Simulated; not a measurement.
## The F-CC-F chair bilayer (AA) between two gates

Aim: screening and gap of the neutral F-CC-F chair bilayer (AA) between oppositely charged gates.

Method: plane-wave DFT, PBE-D3(BJ), built-in PAW.

**1. The starting structure**

The cell holds 8 atoms: 4 F and 4 C. Its edges and angles: a = 2.508 Å, b = 2.508 Å, c = 27.033 Å, α = 90.0°, β = 90.0°, γ = 120.0°. Regions: layer 1: F-CC-F chair, 4 atoms (2 F and 2 C); layer 2: F-CC-F chair, 4 atoms (2 F and 2 C). Vacuum lies along c.

**2. Relaxation**

The starting cell is a guess, so the in-plane lattice and the atoms are relaxed first, with the slab cut off from its images along the normal. The program lengthens the vector along the normal by itself, so c and the volume that it reports differ from the typed ones.

Contents of input.yaml:

```yaml
crystal:
  lattice:
    - [2.508, 0.0, 0.0]
    - [-1.254, 2.1719917127, 0.0]
    - [0.0, 0.0, 27.0333333333]
  atoms:
    - { symbol: F, position: [0.6666666667, 0.3333333333, 0.3329223181] }
    - { symbol: C, position: [0.6666666667, 0.3333333333, 0.3821208385] }
    - { symbol: C, position: [0.3333333333, 0.6666666667, 0.4008631319] }
    - { symbol: F, position: [0.3333333333, 0.6666666667, 0.4500616523] }
    - { symbol: F, position: [0.6666666667, 0.3333333333, 0.5499383477] }
    - { symbol: C, position: [0.6666666667, 0.3333333333, 0.5991368681] }
    - { symbol: C, position: [0.3333333333, 0.6666666667, 0.6178791615] }
    - { symbol: F, position: [0.3333333333, 0.6666666667, 0.6670776819] }
  periodic: [true, true, false]
kpoints:
  mp_grid: { grid: [18, 18, 1] }
hamiltonian:
  xc: pbe
  dispersion: d3bj
scf:
  occupations: { method: fermi_dirac, width: 0.05 }
  convergence: { dr2_threshold: 1.0e-09 }
relax:
  f_tol: 0.004
  max_steps: 90
  cell: {}
output:
  write_potential: true
  write_density: true
  volumetric_format: npy
```

The run is started by

```bash
dft run input.yaml --threads 4 --pin off --max-ram 6144MiB --backend cpu --events-out ev --progress --plain --runs-dir out
```

Numbers of over 12 decimals in the logs are rounded to 6 here.

Log:

```text
Warning: crystal.periodic: the lattice vector that does not repeat stood 0.000° off the slab's normal, 27.033 Å along it as the deck builds it. The run solves the slab on a vector along the normal, 41.867 Å long, with every atom where it was (on the deck's vector they left 18.00 Å outside them, and the widest stretch free of ions among them is 2.70 Å). A fractional position that the run reports is one of the run's ce [...]
Warning: relax.cell: scf.convergence.dr2_threshold = 1e-9 eV is looser than the 2.20831122434e-10 eV advised for a relaxation that steers and ends on the stress (1e-10 eV for each atom of the cell: 8, times the square of relax.cell.stress_2d_tol = 0.05 N/m over 19.0 Å (the atoms' height at the walk's start and 5 Å past either face), 2.627e-2 GPa, over a crystal's default 0.05). What an SCF threshold leaves in a stress goes as its square root, and in the free energy as the threshold itself, and one threshold admits the most on a small cell: [figures from the program's tests cut] Set scf.convergence.dr2_threshold to 2.20831122434e-10 eV or tighter. [rest of the remark cut]
crystal.periodic: the lattice vector that does not repeat stood 0.000° off the slab's normal, 27.033 Å along it as the deck builds it. The run solves the slab on a vector along the normal, 41.867 Å long, with every atom where it was (on the deck's vector they left 18.00 Å outside them, and the widest stretch free of ions among them is 2.70 Å). A fractional position that the run reports is one of the run's cell, which [...]
Engine: dft, aarch64-unknown-linux-gnu
Pseudopotentials: kind: paw
Pseudopotential: F, paw, valence charge 7, recommended cutoff 420 eV (normal), F.paw
Pseudopotential: C, paw, valence charge 4, recommended cutoff 420 eV (normal), C.paw
Functional definition: PBE
  parameter kappa = 0.804
  parameter beta = 0.066725
  exchange = pbe_x(kappa = kappa, mu = beta*pi^2/3)
  correlation = pbe_c(beta = beta)
Crystal: 8 atoms, lattice volume = 228.063 Å³
Basis set: ecut = 420 eV, 4453 PW (Γ), exchange–correlation on 36×36×576 points (8 copies of the dense FFT grid, shifted against one another)
Bands: 30, of which v1, the nominal top of the filled ones, is band 22 counted from 1 (21 counted from 0)
Symmetry: 12 space group operations
Space group: P-3m1 (ITA 164), of the structure as read, at distance tolerance 6.1e-5 Å
k-points: 37 of 324
Non-local potential: F, projectors of the file, l = 0: 2, l = 1: 2, l = 2: 1
Non-local potential: C, projectors of the file, l = 0: 2, l = 1: 2, l = 2: 1
PAW form: soft (Blöchl's): semilocal exchange-correlation on the pseudo side does not see the compensation charge
PAW one-centre angular grid: F, 110 points (default); XC on 64 Gauss nodes
PAW one-centre angular grid: C, 110 points (default); XC on 64 Gauss nodes
Initial density: superposition of atomic densities (neutral atoms: chi_scale 0, normalization atom), corrected by the library's trained network
Initial wavefunctions: pseudopotential atomic-orbital guess
Functional: x = pbe(κ = 0.804, μ = 0.219515), c = pbe(β = 0.066725)
SCF iter   1: F=—  HF=-4232.879711 eV  |F-HF|=—  |Δ(HF+E_count)|=         —  Δρ=5.03e-3  dr2=2.28e-2  ethr=1.77e-3  ⟨swp⟩=12.3  Hψ=8511  notcnv=0  defer=35
preconditioner: auto → Resta (q_TF=auto, 2.074 Å⁻¹)  ε∞=1.7  [insulator: Δε(μ)=3.166 eV  Ē_g=19.361 eV  σ=0.050 eV  W_gap=1.00  n_scr=26 (ndim 8)  ℏωp=16.3 eV  f_vac=0.721  D(μ)=0.00/eV (n_scr^D=0)  ε∞_Penn≈1.7  vacuum switching on, ρ_ref=2.7e-2 e/Å³]
SCF iter   2: F=—  HF=-4232.877942 eV  |F-HF|=—  |Δ(HF+E_count)|=   1.77e-3  Δρ=2.38e-3  dr2=5.07e-3  ethr=5.17e-5  ⟨swp⟩=4.1  Hψ=3058  notcnv=0  defer=104
SCF iter   3: F=—  HF=-4232.878521 eV  |F-HF|=—  |Δ(HF+E_count)|=   5.79e-4  Δρ=8.79e-4  dr2=1.11e-3  ethr=1.15e-5  ⟨swp⟩=2.9  Hψ=2245  notcnv=0  defer=104
SCF iter   4: F=—  HF=-4232.878890 eV  |F-HF|=—  |Δ(HF+E_count)|=   3.70e-4  Δρ=1.02e-4  dr2=1.30e-5  ethr=2.51e-6  ⟨swp⟩=4.1  Hψ=2580  notcnv=0  defer=104
SCF iter   5: F=—  HF=-4232.879010 eV  |F-HF|=—  |Δ(HF+E_count)|=   1.19e-4  Δρ=5.42e-5  dr2=6.27e-6  ethr=2.96e-8  ⟨swp⟩=3.4  Hψ=2760  notcnv=0  defer=104
SCF iter   6: F=—  HF=-4232.879007 eV  |F-HF|=—  |Δ(HF+E_count)|=   2.57e-6  Δρ=1.78e-5  dr2=6.29e-7  ethr=1.43e-8  ⟨swp⟩=2.4  Hψ=1793  notcnv=0  defer=104
SCF iter   7: F=—  HF=-4232.879040 eV  |F-HF|=—  |Δ(HF+E_count)|=   3.34e-5  Δρ=6.43e-6  dr2=4.91e-8  ethr=1.43e-9  ⟨swp⟩=3.2  Hψ=2049  notcnv=0  defer=104
SCF iter   8: F=—  HF=-4232.879041 eV  |F-HF|=—  |Δ(HF+E_count)|=   1.41e-7  Δρ=1.83e-6  dr2=6.80e-9  ethr=1.12e-10  ⟨swp⟩=3.2  Hψ=2283  notcnv=0  defer=104
SCF iter   9: F=-4232.879041 eV  HF=-4232.879041 eV  |F-HF|=2.37e-10  |Δ(HF+E_count)|=   1.83e-9  Δρ=6.49e-7  dr2=5.08e-10  ethr=2.27e-12  ⟨swp⟩=11.5  Hψ=8611  notcnv=0
SCF 1 converged in 9 iterations: F = -4232.879041 eV  dr2 = 5.08e-10
  greatest PAW one-centre occupation: 0.935 electrons in one spin orbital (limit 2), on the F atom at site 4 (counted from 0), in its partial waves of l = 0
relax step   1: F+E_penalty+E_count = -4232.87904056 eV  Δ(F+E_penalty+E_count) = +0.000e0 eV  max|allowed force component| = 1.754e0 eV/Å  Δτ_max = 0.0000 Å  P = +22.243 N/m  Ω = 228.063 Å³  fix = [c, alpha, beta]  reactions: c +0.000 N/m  (9 SCF iters, accepted)
Crystal: 8 atoms, lattice volume = 238.370 Å³
Basis set: ecut = 420 eV, 4777 PW (Γ), exchange–correlation on 36×36×576 points (8 copies of the dense FFT grid, shifted against one another)
Initial density: handed on by an earlier stage of this run
Initial wavefunctions: those handed on with the density
iter 1 solved again at ethr=1.93e-4 eV; its pass at ethr=3.10e-3 eV (dr2=8.47e-2 eV) is discarded
SCF iter   1: F=—  HF=-4233.193755 eV  |F-HF|=—  |Δ(HF+E_count)|=         —  Δρ=7.24e-3  dr2=8.54e-2  ethr=1.93e-4  ⟨swp⟩=3.8  Hψ=8291  notcnv=0  defer=5
preconditioner: auto → Resta (q_TF=auto, 2.059 Å⁻¹)  ε∞=1.7  [insulator: Δε(μ)=3.068 eV  Ē_g=18.861 eV  σ=0.050 eV  W_gap=1.00  n_scr=26 (ndim 8)  ℏωp=16.0 eV  f_vac=0.724  D(μ)=0.00/eV (n_scr^D=0)  ε∞_Penn≈1.7  vacuum switching on, ρ_ref=2.6e-2 e/Å³]
SCF iter   2: F=—  HF=-4233.170254 eV  |F-HF|=—  |Δ(HF+E_count)|=   2.35e-2  Δρ=3.18e-3  dr2=9.98e-3  ethr=1.93e-4  ⟨swp⟩=4.1  Hψ=2256  notcnv=0  defer=12
SCF iter   3: F=—  HF=-4233.169809 eV  |F-HF|=—  |Δ(HF+E_count)|=   4.45e-4  Δρ=1.24e-3  dr2=1.65e-3  ethr=2.27e-5  ⟨swp⟩=3.0  Hψ=2504  notcnv=0  defer=18
SCF iter   4: F=—  HF=-4233.169586 eV  |F-HF|=—  |Δ(HF+E_count)|=   2.23e-4  Δρ=3.76e-4  dr2=1.56e-4  ethr=3.76e-6  ⟨swp⟩=3.2  Hψ=2405  notcnv=0  defer=21
[...]
relax step   6: F+E_penalty+E_count = -4233.21335570 eV  Δ(F+E_penalty+E_count) = -1.202e-4 eV  max|allowed force component| = 3.351e-3 eV/Å  Δτ_max = 0.0003 Å  P = +0.011 N/m  Ω = 242.966 Å³  energy of the carried Pulay correction = -3.335e-2 eV  fix = [c, alpha, beta]  reactions: c +0.000 N/m  (6 SCF iters, accepted)
relax step   7: F+E_penalty+E_count = -4233.26617228 eV  Δ(F+E_penalty+E_count) = -5.282e-2 eV  max|allowed force component| = 9.431e-3 eV/Å  Δτ_max = 0.0000 Å  P = +1.912 N/m  Ω = 242.966 Å³  fix = [c, alpha, beta]  reactions: c +0.000 N/m  stress off target by 1.91e0 N/m on what of the cell is left free  SCF on the basis re-selected at this cell (its energy is not comparable with the rows above)  (7 SCF iters)
relax step   8: F+E_penalty+E_count = -4233.26523579 eV  Δ(F+E_penalty+E_count) = +9.365e-4 eV  max|allowed force component| = 3.538e-4 eV/Å  Δτ_max = 0.0016 Å  P = +0.223 N/m  Ω = 244.449 Å³  energy of the carried Pulay correction = -3.288e-3 eV  fix = [c, alpha, beta]  reactions: c +0.000 N/m  (8 SCF iters, accepted)
relax step   9: F+E_penalty+E_count = -4233.26481954 eV  Δ(F+E_penalty+E_count) = +4.163e-4 eV  max|allowed force component| = 1.001e-4 eV/Å  Δτ_max = 0.0004 Å  P = +0.003 N/m  Ω = 244.646 Å³  energy of the carried Pulay correction = -3.737e-3 eV  fix = [c, alpha, beta]  reactions: c +0.000 N/m  (6 SCF iters, accepted)
relax step  10: F+E_penalty+E_count = -4233.26870053 eV  Δ(F+E_penalty+E_count) = -3.881e-3 eV  max|allowed force component| = 4.815e-4 eV/Å  Δτ_max = 0.0000 Å  P = +0.056 N/m  Ω = 244.646 Å³  fix = [c, alpha, beta]  reactions: c +0.000 N/m  stress off target by 5.62e-2 N/m on what of the cell is left free  SCF on the basis re-selected at this cell (its energy is not comparable with the rows above)  (5 SCF iters)
relax step  11: F+E_penalty+E_count = -4233.26859513 eV  Δ(F+E_penalty+E_count) = +1.054e-4 eV  max|allowed force component| = 3.442e-5 eV/Å  Δτ_max = 0.0001 Å  P = +0.000 N/m  Ω = 244.696 Å³  energy of the carried Pulay correction = -1.075e-4 eV  fix = [c, alpha, beta]  reactions: c +0.000 N/m  (6 SCF iters, accepted)
iter 1 solved again at ethr=2.10e-7 eV; its pass at ethr=3.10e-3 eV (dr2=9.24e-5 eV) is discarded
SCF iter   1: F=—  HF=-4233.268555 eV  |F-HF|=—  |Δ(HF+E_count)|=         —  Δρ=2.71e-6  dr2=2.85e-9  ethr=2.10e-7  ⟨swp⟩=5.9  Hψ=13089  notcnv=0
eigensolver tolerance schedule: the retry pair's looser diagonalisation over-reported the residual by 32431.79 of it (diagonalisation noise at an unbounded share of the residual, at the tolerance the schedule requests for it); recorded, not acted on — ethr = c·dr2/N_el stays at c = 1.0e-1
preconditioner: auto → Resta (q_TF=auto, 2.050 Å⁻¹)  ε∞=1.7  [insulator: Δε(μ)=3.090 eV  Ē_g=18.432 eV  σ=0.050 eV  W_gap=1.00  n_scr=26 (ndim 8)  ℏωp=15.7 eV  f_vac=0.722  D(μ)=0.00/eV (n_scr^D=0)  ε∞_Penn≈1.7  vacuum switching on, ρ_ref=2.5e-2 e/Å³]
SCF iter   2: F=—  HF=-4233.268740 eV  |F-HF|=—  |Δ(HF+E_count)|=   1.85e-4  Δρ=1.10e-6  dr2=6.79e-10  ethr=2.27e-12  ⟨swp⟩=18.0  Hψ=13333  notcnv=0
SCF iter   3: F=-4233.268740 eV  HF=-4233.268740 eV  |F-HF|=5.18e-11  |Δ(HF+E_count)|=  8.46e-10  Δρ=5.55e-7  dr2=1.82e-10  ethr=1.54e-12  ⟨swp⟩=7.2  Hψ=7348  notcnv=0
SCF 12 converged in 3 iterations: F = -4233.268740 eV  dr2 = 1.82e-10
relax step  12: F+E_penalty+E_count = -4233.26873992 eV  Δ(F+E_penalty+E_count) = -1.448e-4 eV  max|allowed force component| = 4.776e-5 eV/Å  Δτ_max = 0.0000 Å  P = +0.003 N/m  Ω = 244.696 Å³  fix = [c, alpha, beta]  reactions: c +0.000 N/m  stress off target by 2.68e-3 N/m on what of the cell is left free  SCF on the basis re-selected at this cell (its energy is not comparable with the rows above)  (3 SCF iters)
basis re-selected at this cell: Δ(F+E_penalty+E_count) = -1.448e-4 eV, ΔP = +0.002 N/m vs the last step (what re-selecting the basis moved, of the pressure what is left beyond the Pulay correction that the steps carried, after the strain that the cell walked since its last selection, with what the two solves' SCF thresholds leave and, on support functions, any second-order correction that the steps lacked; it is no m [...]
WARN: The output density's exchange-correlation potential varies sharply where the density is thin. Do not read a vacuum level from v_tot or v_xc, or from such a field of the output density. On a cell that repeats whose density bears no net charge and no dipole along the vacuum's axis use v_es (v_loc + v_h of the components); under efield.dipole_correction with no amplitude use v_es + v_field, which holds any externa [...]
SCF converged after 3 iterations
Free energy (F): -4233.268740 eV
Harris-Foulkes:  -4233.268740 eV  (|F-HF|=5.18e-11)
Internal energy: -4233.268740 eV  (E = F + TS)
E sigma→0 (E₀):  -4233.268740 eV
Fermi energy:    -6.105189 eV
--- Per-component energies (eV) ---
  E_band       = -764.584343
  E_kinetic    = 1183.140520
  E_local      = -203850.662170  (includes V_loc(G=0)·N_el)
  E_nonlocal   = 399.048345
  E_hartree    = 101218.162838
  E_xc         = -508.206359
  E_vxc        = -643.417952  (∫ρ·V_xc dr)
  E_paw        = -1197.472867  (= ΣΔE_a)
  E_vpaw       = -289.025629  (= ΣTr[D̂ρ^β])
  E_aug_tail   = 0.008285  (compensation charges beyond the density's cutoff)
  E_ewald      = 98523.357821
  E_disp       = -0.645153  (pairwise vdW)
  E_smearing   = -0.000000  (= −TS)
  E_closure    = 0.000000  (closes the sum)
  Σ components = -4233.268740   (vs F -4233.268740, Δ=0.00e0)
--- Forces (eV/Å), atoms counted from 1 ---
  atom   1  F      0.00000000    -0.00000000     0.00002185
  atom   2  C      0.00000000     0.00000000    -0.00004776
  atom   3  C      0.00000000    -0.00000000     0.00004426
  atom   4  F      0.00000000     0.00000000    -0.00003652
  atom   5  F      0.00000000    -0.00000000     0.00003652
  atom   6  C      0.00000000     0.00000000    -0.00004426
  atom   7  C     -0.00000000    -0.00000000     0.00004776
  atom   8  F      0.00000000     0.00000000    -0.00002185
  max |Σ_I F_I| component: 3.70e-17 eV/Å
--- 2D stress c σ (N/m, compression-positive) ---
        0.002682       0.000000       0.000000
        0.000000       0.002682       0.000000
        0.000000       0.000000       0.000000
  P = ½ c Tr σ = 0.0027 N/m
--- Band table (eV; the first three rows and the last of 37) ---
  k-point 0: bands = [... 18 lower, -7.6987, -7.6987, -7.6928, -7.6928, -4.6030, -4.3316, -0.2933, -0.2933, ... 4 higher]
  k-point 1: bands = [... 18 lower, -7.9192, -7.9123, -7.7766, -7.7697, -4.4245, -4.1514, -0.2768, -0.2694, ... 4 higher]
  k-point 2: bands = [... 18 lower, -8.4586, -8.4519, -7.9770, -7.9677, -4.0073, -3.7407, -0.2262 (-0.2263°), -0.1925 (-0.1926°), ... 4 higher]
  k-point 36: bands = [... 18 lower, -11.3288, -11.3288, -10.7332, -10.6637, 1.2292, 1.2292, 1.2861, 1.2861, ... 4 higher]
  ° read free of the cell's end (the report's vacuum.weakly_bound_levels)
--- Relaxed structure (9 steps of the walk, 9 accepted, 3 SCFs on fresh bases) ---
  F+E_penalty+E_count = -4233.26873992 eV   max|allowed force component| = 4.776e-5 eV/Å   (the final SCF, on the basis selected at the relaxed cell)
  cell:  # Å, volume = 244.6964 Å³
    - [2.597851, 0, 0]
    - [-1.298926, 2.249805, 0]
    - [0, 0, 41.866667]
  atoms:
    - { symbol: F, position: [0.666667, 0.333333, 0.213292] }
    - { symbol: C, position: [0.666667, 0.333333, 0.246050] }
    - { symbol: C, position: [0.333333, 0.666667, 0.257805] }
    - { symbol: F, position: [0.333333, 0.666667, 0.290555] }
    - { symbol: F, position: [0.666667, 0.333333, 0.355145] }
    - { symbol: C, position: [0.666667, 0.333333, 0.387896] }
    - { symbol: C, position: [0.333333, 0.666667, 0.399651] }
    - { symbol: F, position: [0.333333, 0.666667, 0.432408] }
```

Elapsed: 54 s, on 4 threads of Arm Neoverse V1, shared host; peak memory 0.67 GiB; 3.4 min of CPU time.

Step by step:

```csv
step,energy less that of the first step (eV),largest force component (eV/Å),volume (Å³)
1,0.0000,1.7545,228.06
2,-0.2907,0.8335,238.37
3,-0.3343,0.1583,242.28
4,-0.3335,0.0245,243.28
5,-0.3342,0.0107,243.02
6,-0.3343,0.0034,242.97
7*,-0.3871,0.0094,242.97
8,-0.3862,0.0004,244.45
9,-0.3858,0.0001,244.65
10*,-0.3897,0.0005,244.65
11,-0.3896,0.0000,244.70
12*,-0.3897,0.0000,244.70
```

Relaxation steps marked * repeat the geometry before them on a plane-wave basis chosen anew for their cell, so energy and pressure can jump there.

Forces are held to the 12 operations that the run works with; a distortion that breaks them can't arise in this run.

```csv
cell as run,before,after,change
a (Å),2.508,2.598,+3.6 %
b (Å),2.508,2.598,+3.6 %
```

The atoms that moved most (Å, along periodic axes as changes of fractional coordinates times the final cell, across vacuum about the mean position):

```csv
atom,dx,dy,dz,length
F8,0.000,0.000,0.070,0.070
F1,0.000,0.000,-0.070,0.070
C6,0.000,0.000,0.043,0.043
C3,0.000,0.000,-0.043,0.043
C2,0.000,0.000,-0.029,0.029
C7,0.000,0.000,0.029,0.029
```

Numbers from this step:

```yaml
gap_on_the_k_mesh: 3.090 eV
```

The lattice constant a goes from 2.508 to 2.598 Å.

(Continued in part 2 of 3.)

[Logs are printed without paths, hosts, clocks, repeated set-up lines and the standing remarks that a program may print on its own settings, such as how far it seeks lower states.]

[Hosts, paths, dates, database ids (printed as entryN), source tags and the programs' standing remarks are cut or masked in the printed files.]

[Maps of the electrostatic potential energy from the program leave out the sawtooth potential of an applied field or a dipole correction, so their vacuum need not be flat; planar profiles and work functions include it.]
